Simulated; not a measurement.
# Rb on Ag(111): change of the work function, part 2 of 5

How does Rb on the hcp site change the work function of Ag(111) as the layer fills?

Plane-wave DFT, PBE, built-in PAW (the session's first sound run).

So far, work function, upper face (eV): step 2 (the clean slab) 4.47.

## 3. The covered slab, k-mesh 4×4×1, coverage 0.111 ML

System of this step: Rb/Ag(111). The cell holds 37 atoms: 36 Ag and 1 Rb. Its edges and angles: a = 8.676 Å, b = 8.676 Å, c = 28.611 Å, α = 90.0°, β = 90.0°, γ = 60.0°. Vacuum lies along c.

The clean slab as it ended is repeated in the plane and the adsorbate is set on one face; the cell's size fixes the coverage, and the k-mesh shrinks with it to keep the sampling density about even. Adsorbate and upper layers relax, since the dipole depends on the height.

File input.yaml:

```yaml
crystal:
  lattice:
    - [8.6762002052, 1.0e-10, 0.0]
    - [4.3381001025, 7.5138097861, 0.0]
    - [0.0, 0.0, 28.6108846567]
  atoms:
    - { symbol: Ag, position: [0.0, 0.0, 0.3145655966] }
    - { symbol: Ag, position: [0.1111111111, 0.1111111111, 0.3970993116] }
    - { symbol: Ag, position: [0.2222222222, 0.2222222222, 0.4805878319] }
    - { symbol: Ag, position: [0.0, 0.0, 0.5648633886] }
    - { symbol: Ag, position: [0.0, 0.3333333333, 0.3145655966] }
    - { symbol: Ag, position: [0.1111111111, 0.4444444444, 0.3970993116] }
    - { symbol: Ag, position: [0.2222222222, 0.5555555556, 0.4805878319] }
    - { symbol: Ag, position: [0.0, 0.3333333333, 0.5648633886] }
    - { symbol: Ag, position: [0.0, 0.6666666667, 0.3145655966] }
    - { symbol: Ag, position: [0.1111111111, 0.7777777778, 0.3970993116] }
    - { symbol: Ag, position: [0.2222222222, 0.8888888889, 0.4805878319] }
    - { symbol: Ag, position: [0.0, 0.6666666667, 0.5648633886] }
    - { symbol: Ag, position: [0.3333333333, 0.0, 0.3145655966] }
    - { symbol: Ag, position: [0.4444444444, 0.1111111111, 0.3970993116] }
    - { symbol: Ag, position: [0.5555555556, 0.2222222222, 0.4805878319] }
    - { symbol: Ag, position: [0.3333333333, 0.0, 0.5648633886] }
    - { symbol: Ag, position: [0.3333333333, 0.3333333333, 0.3145655966] }
    - { symbol: Ag, position: [0.4444444444, 0.4444444444, 0.3970993116] }
    - { symbol: Ag, position: [0.5555555556, 0.5555555556, 0.4805878319] }
    - { symbol: Ag, position: [0.3333333333, 0.3333333333, 0.5648633886] }
    - { symbol: Ag, position: [0.3333333333, 0.6666666667, 0.3145655966] }
    - { symbol: Ag, position: [0.4444444444, 0.7777777778, 0.3970993116] }
    - { symbol: Ag, position: [0.5555555556, 0.8888888889, 0.4805878319] }
    - { symbol: Ag, position: [0.3333333333, 0.6666666667, 0.5648633886] }
    - { symbol: Ag, position: [0.6666666667, 0.0, 0.3145655966] }
    - { symbol: Ag, position: [0.7777777778, 0.1111111111, 0.3970993116] }
    - { symbol: Ag, position: [0.8888888889, 0.2222222222, 0.4805878319] }
    - { symbol: Ag, position: [0.6666666667, 0.0, 0.5648633886] }
    - { symbol: Ag, position: [0.6666666667, 0.3333333333, 0.3145655966] }
    - { symbol: Ag, position: [0.7777777778, 0.4444444444, 0.3970993116] }
    - { symbol: Ag, position: [0.8888888889, 0.5555555556, 0.4805878319] }
    - { symbol: Ag, position: [0.6666666667, 0.3333333333, 0.5648633886] }
    - { symbol: Ag, position: [0.6666666667, 0.6666666667, 0.3145655966] }
    - { symbol: Ag, position: [0.7777777778, 0.7777777778, 0.3970993116] }
    - { symbol: Ag, position: [0.8888888889, 0.8888888889, 0.4805878319] }
    - { symbol: Ag, position: [0.6666666667, 0.6666666667, 0.5648633886] }
    - { symbol: Rb, position: [0.2222222222, 0.2222222222, 0.6854344034] }
kpoints:
  mp_grid: { grid: [4, 4, 1] }
hamiltonian:
  xc: pbe
scf:
  occupations: { method: fermi_dirac, width: 0.1 }
  convergence: { dr2_threshold: 1.0e-08 }
efield:
  axis: 3
  dipole_correction: true
  ramp_position: 0.97
  ramp_width: 0.06
relax:
  f_tol: 0.02
  max_steps: 60
  constraints:
    - { sites: [0, 1, 4, 5, 8, 9, 12, 13, 16, 17, 20, 21, 24, 25, 28, 29, 32, 33] }
output:
  bader: true
  write_potential: true
  write_density: true
  volumetric_format: npy
```

Started as:

```
$ dft run input.yaml --threads 4 --pin off --max-ram 12288MiB --backend cpu --events-out ev --progress --plain --runs-dir out
```

Numbers of over 12 decimals in the logs are rounded to 6 here.

Log:

```text
[...]
Crystal: 37 atoms, lattice volume = 1865.181 Å³
Basis set: ecut = 420 eV, 36533 PW (Γ), exchange–correlation on 120×120×384 points (8 copies of the dense FFT grid, shifted against one another)
Bands: 416, of which v1, the nominal top of the filled ones, is band 347 counted from 1 (346 counted from 0)
Symmetry: 6 space group operations
[...]
k-points: 4 of 16 (time reversal used)
[...]
SCF iter   1: F=—  HF=-276522.098404 eV  |F-HF|=—  |Δ(HF+E_count)|=         —  Δρ=1.76e-3  dr2=2.52e0  ethr=1.77e-3  p=1.242 e·Å  D=1.20e-1 V/Å  ΔV_dip=-3.45 eV  dr2_dipole=1.97e0  V_vac-E_F(+/−)=1.06/4.50 eV  ⟨swp⟩=6.2  Hψ=6523  notcnv=0  defer=117
[...]
SCF iter  12: F=-276522.018558 eV  HF=-276522.018558 eV  |F-HF|=2.97e-9  |Δ(HF+E_count)|=   3.43e-9  Δρ=1.46e-7  dr2=1.71e-9  ethr=1.44e-12  p=1.044 e·Å  D=1.01e-1 V/Å  ΔV_dip=-2.90 eV  dr2_dipole=5.54e-10  V_vac-E_F(+/−)=1.48/4.37 eV  ⟨swp⟩=8.0  Hψ=9569  notcnv=0
SCF 1 converged in 12 iterations: F = -276522.018558 eV  dr2 = 1.71e-9
[...]
relax step   1: F+E_penalty+E_count = -276522.01855778 eV  Δ(F+E_penalty+E_count) = +0.000e0 eV  max|allowed force component| = 5.391e-1 eV/Å  Δτ_max = 0.0000 Å  (12 SCF iters, accepted)
[...]
SCF iter   9: F=-276522.074851 eV  HF=-276522.074851 eV  |F-HF|=7.10e-9  |Δ(HF+E_count)|=   6.52e-9  Δρ=4.59e-7  dr2=7.02e-9  ethr=1.44e-12  p=1.037 e·Å  D=1.01e-1 V/Å  ΔV_dip=-2.88 eV  dr2_dipole=2.05e-9  V_vac-E_F(+/−)=1.49/4.37 eV  ⟨swp⟩=8.0  Hψ=10926  notcnv=0
SCF 2 converged in 9 iterations: F = -276522.074851 eV  dr2 = 7.02e-9
relax step   2: F+E_penalty+E_count = -276522.07485060 eV  Δ(F+E_penalty+E_count) = -5.629e-2 eV  max|allowed force component| = 4.834e-1 eV/Å  Δτ_max = 0.1226 Å  (9 SCF iters, accepted)
SCF iter   1: F=—  HF=-276522.152291 eV  |F-HF|=—  |Δ(HF+E_count)|=         —  Δρ=6.13e-4  dr2=1.05e-2  ethr=2.61e-5  p=1.037 e·Å  D=1.01e-1 V/Å  ΔV_dip=-2.88 eV  dr2_dipole=2.66e-3  V_vac-E_F(+/−)=1.49/4.37 eV  ⟨swp⟩=9.2  Hψ=5914  notcnv=0  defer=40
[...]
SCF iter   9: F=-276522.154368 eV  HF=-276522.154368 eV  |F-HF|=3.09e-9  |Δ(HF+E_count)|=   1.20e-8  Δρ=3.29e-7  dr2=5.43e-9  ethr=1.44e-12  p=1.000 e·Å  D=9.70e-2 V/Å  ΔV_dip=-2.78 eV  dr2_dipole=1.04e-9  V_vac-E_F(+/−)=1.59/4.36 eV  ⟨swp⟩=9.2  Hψ=10469  notcnv=0
SCF 3 converged in 9 iterations: F = -276522.154368 eV  dr2 = 5.43e-9
relax step   3: F+E_penalty+E_count = -276522.15436790 eV  Δ(F+E_penalty+E_count) = -7.952e-2 eV  max|allowed force component| = 2.360e-1 eV/Å  Δτ_max = 0.1969 Å  (9 SCF iters, accepted)
[...]
relax step   4: F+E_penalty+E_count = -276522.17528739 eV  Δ(F+E_penalty+E_count) = -2.092e-2 eV  max|allowed force component| = 5.224e-2 eV/Å  Δτ_max = 0.1938 Å  (9 SCF iters, accepted)
SCF iter   1: F=—  HF=-276522.174514 eV  |F-HF|=—  |Δ(HF+E_count)|=         —  Δρ=1.56e-4  dr2=5.92e-4  ethr=3.53e-7  p=0.945 e·Å  D=9.17e-2 V/Å  ΔV_dip=-2.62 eV  dr2_dipole=1.16e-4  V_vac-E_F(+/−)=1.74/4.36 eV  ⟨swp⟩=6.0  Hψ=4781  notcnv=0  defer=176
[...]
SCF iter   7: F=-276522.176386 eV  HF=-276522.176386 eV  |F-HF|=2.33e-10  |Δ(HF+E_count)|=   1.96e-8  Δρ=3.04e-7  dr2=2.73e-9  ethr=1.44e-12  p=0.950 e·Å  D=9.22e-2 V/Å  ΔV_dip=-2.64 eV  dr2_dipole=1.08e-10  V_vac-E_F(+/−)=1.72/4.36 eV  ⟨swp⟩=9.0  Hψ=10536  notcnv=0
SCF 5 converged in 7 iterations: F = -276522.176386 eV  dr2 = 2.73e-9
relax step   5: F+E_penalty+E_count = -276522.17638575 eV  Δ(F+E_penalty+E_count) = -1.098e-3 eV  max|allowed force component| = 6.357e-3 eV/Å  Δτ_max = 0.0127 Å  (7 SCF iters, accepted)
NSCF: frozen V_eff on 4 k-points
[...]
WARN: The output density's exchange-correlation potential varies sharply where the density is thin. Do not read a vacuum level from v_tot or v_xc, or from such a field of the output density. On a cell that repeats whose density bears no net charge and no dipole along the vacuum's axis use v_es (v_loc + v_h of the components); under efield.dipole_correction with no amplitude use v_es + v_field, which holds any externa [...]
SCF converged after 7 iterations
Free energy (F): -276522.176386 eV
[...]
Internal energy: -276521.813823 eV  (E = F + TS)
E sigma→0 (E₀):  -276521.995104 eV
Entropy (-TS):   -0.362563 eV (-9.799 meV/atom)
Fermi energy:    3.935943 eV
Dipole field:    D = 0.092196 V/Å  (p = 0.950320 e·Å, saw-weighted, corrected)
Work function:   Φ+ = 1.7228 eV   Φ− = 4.3606 eV
[...]
--- Forces (eV/Å), atoms counted from 1 ---
  atom   1  Ag     0.00102333     0.00059082    -0.12250712
  atom   2  Ag    -0.01892924    -0.01092880     0.09151179
  atom   3  Ag     0.00000000     0.00000000     0.00127198
  atom   4  Ag    -0.00125948    -0.00072716     0.00071958
  atom   5  Ag     0.00108748    -0.00062786    -0.12284852
  atom   6  Ag    -0.00000000     0.02185760     0.09151179
  atom   7  Ag     0.00080153    -0.00476041     0.00043813
  atom   8  Ag    -0.00075585     0.00043639     0.00021459
  atom   9  Ag     0.00000000    -0.00118163    -0.12250712
  atom  10  Ag    -0.01738530     0.01003741     0.12990100
  atom  11  Ag     0.00452340     0.00168606     0.00043813
  atom  12  Ag    -0.00000000     0.00145432     0.00071958
  atom  13  Ag    -0.00000000     0.00125571    -0.12284852
  atom  14  Ag     0.01892924    -0.01092880     0.09151179
  atom  15  Ag    -0.00372187     0.00307435     0.00043813
  atom  16  Ag     0.00000000    -0.00087278     0.00021459
  atom  17  Ag    -0.00108748    -0.00062786    -0.12284852
  atom  18  Ag     0.01336518     0.00771639     0.14139313
  atom  19  Ag    -0.00000000    -0.00000000    -0.00014001
  atom  20  Ag     0.00075585     0.00043639     0.00021459
  atom  21  Ag     0.00144696    -0.00083540    -0.12109307
  atom  22  Ag     0.00000000    -0.01543278     0.14139313
  atom  23  Ag    -0.00452340     0.00168606     0.00043813
  atom  24  Ag     0.00285160    -0.00164637    -0.00050928
  atom  25  Ag    -0.00102333     0.00059082    -0.12250712
  atom  26  Ag     0.00000000    -0.02007482     0.12990100
  atom  27  Ag     0.00372187     0.00307435     0.00043813
  atom  28  Ag     0.00125948    -0.00072716     0.00071958
  atom  29  Ag    -0.00000000     0.00167081    -0.12109307
  atom  30  Ag    -0.01336518     0.00771639     0.14139313
  atom  31  Ag    -0.00080153    -0.00476041     0.00043813
  atom  32  Ag    -0.00000000     0.00329274    -0.00050928
  atom  33  Ag    -0.00144696    -0.00083540    -0.12109307
  atom  34  Ag     0.01738530     0.01003741     0.12990100
  atom  35  Ag     0.00000000    -0.00000000    -0.00047709
  atom  36  Ag    -0.00285160    -0.00164637    -0.00050928
  atom  37  Rb     0.00000000    -0.00000000     0.00635741
  max |Σ_I F_I| component: 1.26e-5 eV/Å
--- Band table (eV) ---
  k-point 0: bands = [... 343 lower, 2.5848, 3.3252, 3.3252, 3.3340, 3.3746, 3.3746, 3.3987, 3.8177, ... 65 higher]
  k-point 1: bands = [... 343 lower, 2.8691, 2.9740, 2.9942, 3.2788, 4.1696, 4.2288, 4.2443, 4.4541, ... 65 higher]
  k-point 2: bands = [... 343 lower, 3.6148, 3.6178, 3.6233, 3.9926, 4.3030, 4.3091, 4.3203, 4.3212, ... 65 higher]
  k-point 3: bands = [... 343 lower, 3.7882, 3.7987, 4.0736, 4.0906, 4.1143, 4.1684, 4.2930, 4.4403, ... 65 higher]
--- Relaxed structure (5 steps of the walk, 5 accepted, 0 SCFs on fresh bases) ---
  F+E_penalty+E_count = -276522.17638575 eV   max|allowed force component| = 6.357e-3 eV/Å
  atoms:
[...]
- { symbol: Ag, position: [0.111111, 0.111111, 0.3970993116] }
    - { symbol: Ag, position: [0.222222, 0.222222, 0.479489] }
    - { symbol: Ag, position: [0.000387933, 0.000387933, 0.566084] }
    - { symbol: Ag, position: [2.2222224060897133e-11, 0.333333, 0.3145655966] }
    - { symbol: Ag, position: [0.111111, 0.444444, 0.3970993116] }
    - { symbol: Ag, position: [0.221667, 0.556584, 0.480413] }
    - { symbol: Ag, position: [-0.00149756, 0.334082, 0.563191] }
    - { symbol: Ag, position: [-1.1111112030448567e-11, 0.666667, 0.3145655966] }
    - { symbol: Ag, position: [0.111111, 0.777778, 0.3970993116] }
    - { symbol: Ag, position: [0.221667, 0.888416, 0.480413] }
    - { symbol: Ag, position: [0.000387933, 0.665891, 0.566084] }
    - { symbol: Ag, position: [0.333333, 2.222222843677617e-11, 0.3145655966] }
    - { symbol: Ag, position: [0.444444, 0.111111, 0.3970993116] }
    - { symbol: Ag, position: [0.556584, 0.221667, 0.480413] }
    - { symbol: Ag, position: [0.334082, -0.00149756, 0.563191] }
    - { symbol: Ag, position: [0.333333, 0.333333, 0.3145655966] }
    - { symbol: Ag, position: [0.444444, 0.444444, 0.3970993116] }
    - { symbol: Ag, position: [0.555556, 0.555556, 0.481174] }
    - { symbol: Ag, position: [0.334082, 0.334082, 0.563191] }
    - { symbol: Ag, position: [0.333333, 0.666667, 0.3145655966] }
    - { symbol: Ag, position: [0.444444, 0.777778, 0.3970993116] }
    - { symbol: Ag, position: [0.556584, 0.888416, 0.480413] }
    - { symbol: Ag, position: [0.332930, 0.666868, 0.565859] }
    - { symbol: Ag, position: [0.666667, -1.1111107654569527e-11, 0.3145655966] }
    - { symbol: Ag, position: [0.777778, 0.111111, 0.3970993116] }
    - { symbol: Ag, position: [0.888416, 0.221667, 0.480413] }
    - { symbol: Ag, position: [0.665891, 0.000387933, 0.566084] }
    - { symbol: Ag, position: [0.666667, 0.333333, 0.3145655966] }
    - { symbol: Ag, position: [0.777778, 0.444444, 0.3970993116] }
    - { symbol: Ag, position: [0.888416, 0.556584, 0.480413] }
    - { symbol: Ag, position: [0.666868, 0.332930, 0.565859] }
    - { symbol: Ag, position: [0.666667, 0.666667, 0.3145655966] }
    - { symbol: Ag, position: [0.777778, 0.777778, 0.3970993116] }
    - { symbol: Ag, position: [0.888889, 0.888889, 0.481294] }
    - { symbol: Ag, position: [0.666868, 0.666868, 0.565859] }
    - { symbol: Rb, position: [0.222222, 0.222222, 0.667938] }
--- Bader charges: 37 sites ---
  site symbol  charge [e]  shift [e]
     0     Ag     -0.0151     0.0000
     1     Ag      0.0147     0.0000
     2     Ag      0.0032     0.0000
     3     Ag     -0.0804     0.0000
     4     Ag     -0.0158     0.0000
     5     Ag      0.0147     0.0000
     6     Ag      0.0083     0.0000
     7     Ag     -0.1349     0.0000
     8     Ag     -0.0151     0.0000
     9     Ag      0.0156     0.0000
    10     Ag      0.0083     0.0000
    11     Ag     -0.0804     0.0000
    12     Ag     -0.0158     0.0000
    13     Ag      0.0147     0.0000
    14     Ag      0.0083     0.0000
    15     Ag     -0.1348     0.0000
    16     Ag     -0.0158     0.0000
    17     Ag      0.0168     0.0000
    18     Ag      0.0137     0.0000
    19     Ag     -0.1348     0.0000
    20     Ag     -0.0148     0.0000
    21     Ag      0.0168     0.0000
    22     Ag      0.0083     0.0000
    23     Ag     -0.0613     0.0000
    24     Ag     -0.0151     0.0000
    25     Ag      0.0156     0.0000
    26     Ag      0.0083     0.0000
    27     Ag     -0.0804     0.0000
    28     Ag     -0.0148     0.0000
    29     Ag      0.0168     0.0000
    30     Ag      0.0083     0.0000
    31     Ag     -0.0613     0.0000
    32     Ag     -0.0148     0.0000
    33     Ag      0.0156     0.0000
    34     Ag      0.0091     0.0000
    35     Ag     -0.0613     0.0000
    36     Rb      0.7492     0.0000
  estimated error of the sums over rays = 2.2e-4 e
```

The job ended after 20 min (4 threads of Arm Neoverse N1, shared host; peak memory 8.4 GiB).

Step by step:

```
step  energy less that of the first step (eV)  largest force component (eV/Å)
   1                                   0.0000                          0.5391
   2                                  -0.0563                          0.4834
   3                                  -0.1358                          0.2360
   4                                  -0.1567                          0.0522
   5                                  -0.1578                          0.0064
```

Forces are held to the 6 operations that the run works with; a distortion that breaks them can't arise in this run.

The atoms that moved most (Å):

| atom | dx | dy | dz | length |
| --- | --- | --- | --- | --- |
| Rb37 | 0.000 | 0.000 | -0.501 | 0.501 |
| Ag8 | -0.010 | 0.006 | -0.048 | 0.049 |
| Ag16 | 0.000 | -0.011 | -0.048 | 0.049 |
| Ag20 | 0.010 | 0.006 | -0.048 | 0.049 |
| Ag28 | -0.005 | 0.003 | 0.035 | 0.035 |
| Ag4 | 0.005 | 0.003 | 0.035 | 0.035 |
| Ag12 | 0.000 | -0.006 | 0.035 | 0.035 |
| Ag3 | 0.000 | 0.000 | -0.031 | 0.031 |

The relaxed structure:

```cif
data_structure
_symmetry_space_group_name_H-M 'P 1'
_symmetry_Int_Tables_number 1
_cell_length_a 8.6762
_cell_length_b 8.6762
_cell_length_c 28.6109
_cell_angle_alpha 90.000
_cell_angle_beta 90.000
_cell_angle_gamma 60.000
_cell_volume 1865.18
loop_
_atom_site_label
_atom_site_type_symbol
_atom_site_fract_x
_atom_site_fract_y
_atom_site_fract_z
_atom_site_occupancy
Ag1 Ag 0.00000 0.00000 0.31457 1
Ag2 Ag 0.11111 0.11111 0.39710 1
Ag3 Ag 0.22222 0.22222 0.47949 1
Ag4 Ag 0.00039 0.00039 0.56608 1
Ag5 Ag 0.00000 0.33333 0.31457 1
Ag6 Ag 0.11111 0.44444 0.39710 1
Ag7 Ag 0.22167 0.55658 0.48041 1
Ag8 Ag 0.99850 0.33408 0.56319 1
Ag9 Ag 0.00000 0.66667 0.31457 1
Ag10 Ag 0.11111 0.77778 0.39710 1
Ag11 Ag 0.22167 0.88842 0.48041 1
Ag12 Ag 0.00039 0.66589 0.56608 1
Ag13 Ag 0.33333 0.00000 0.31457 1
Ag14 Ag 0.44444 0.11111 0.39710 1
Ag15 Ag 0.55658 0.22167 0.48041 1
Ag16 Ag 0.33408 0.99850 0.56319 1
Ag17 Ag 0.33333 0.33333 0.31457 1
Ag18 Ag 0.44444 0.44444 0.39710 1
Ag19 Ag 0.55556 0.55556 0.48117 1
Ag20 Ag 0.33408 0.33408 0.56319 1
Ag21 Ag 0.33333 0.66667 0.31457 1
Ag22 Ag 0.44444 0.77778 0.39710 1
Ag23 Ag 0.55658 0.88842 0.48041 1
Ag24 Ag 0.33293 0.66687 0.56586 1
Ag25 Ag 0.66667 0.00000 0.31457 1
Ag26 Ag 0.77778 0.11111 0.39710 1
Ag27 Ag 0.88842 0.22167 0.48041 1
Ag28 Ag 0.66589 0.00039 0.56608 1
Ag29 Ag 0.66667 0.33333 0.31457 1
Ag30 Ag 0.77778 0.44444 0.39710 1
Ag31 Ag 0.88842 0.55658 0.48041 1
Ag32 Ag 0.66687 0.33293 0.56586 1
Ag33 Ag 0.66667 0.66667 0.31457 1
Ag34 Ag 0.77778 0.77778 0.39710 1
Ag35 Ag 0.88889 0.88889 0.48129 1
Ag36 Ag 0.66687 0.66687 0.56586 1
Rb37 Rb 0.22222 0.22222 0.66794 1
```

Numbers from this step:

| Quantity | Value |
| --- | --- |
| energy at zero smearing | -276521.9951 eV |
| work function, upper face | 1.723 eV |
| work function, lower face | 4.361 eV |
| dipole along the normal | 0.9503 e·Å |
| step between the vacuum levels | -2.638 eV |

Running mean over 2.361 Å of the planar mean; the ramp of the sawtooth is left out. The electron's electrostatic potential energy less the Fermi level by z:

| z (Å) | electron's electrostatic potential energy less the Fermi level (eV) |
| --- | --- |
| 4 | 4.36 |
| 5 | 4.35 |
| 6 | 4.29 |
| 7 | 3.41 |
| 8 | -2.32 |
| 9 | -5.90 |
| 10 | -6.07 |
| 11 | -6.09 |
| 12 | -5.96 |
| 13 | -5.93 |
| 14 | -5.99 |
| 15 | -5.67 |
| 16 | -5.91 |
| 17 | -3.64 |
| 18 | 1.04 |
| 19 | 0.847 |
| 20 | 0.717 |
| 21 | 1.60 |
| 22 | 1.71 |
| 23 | 1.72 |
| 24 | 1.72 |
| 25 | 1.72 |

The relaxation took 5 steps and lowered the energy by 0.16 eV; the largest force on the free atoms ends at 0.0064 eV/Å.

The covered face has 1.72 eV, -2.75 eV against the clean one; the bare back face has moved by -0.09 eV, a measure of how thin the slab is.

(Continued in part 3 of 5.)

[Logs are printed without paths, hosts, clocks, repeated set-up lines and the standing remarks that a program may print on its own settings, such as how far it seeks lower states.]

[Hosts, paths, dates, database ids (printed as entryN), source tags and the programs' standing remarks are cut or masked in the printed files.]

[Maps of the electrostatic potential energy from the program leave out the sawtooth potential of an applied field or a dipole correction, so their vacuum need not be flat; planar profiles and work functions include it.]
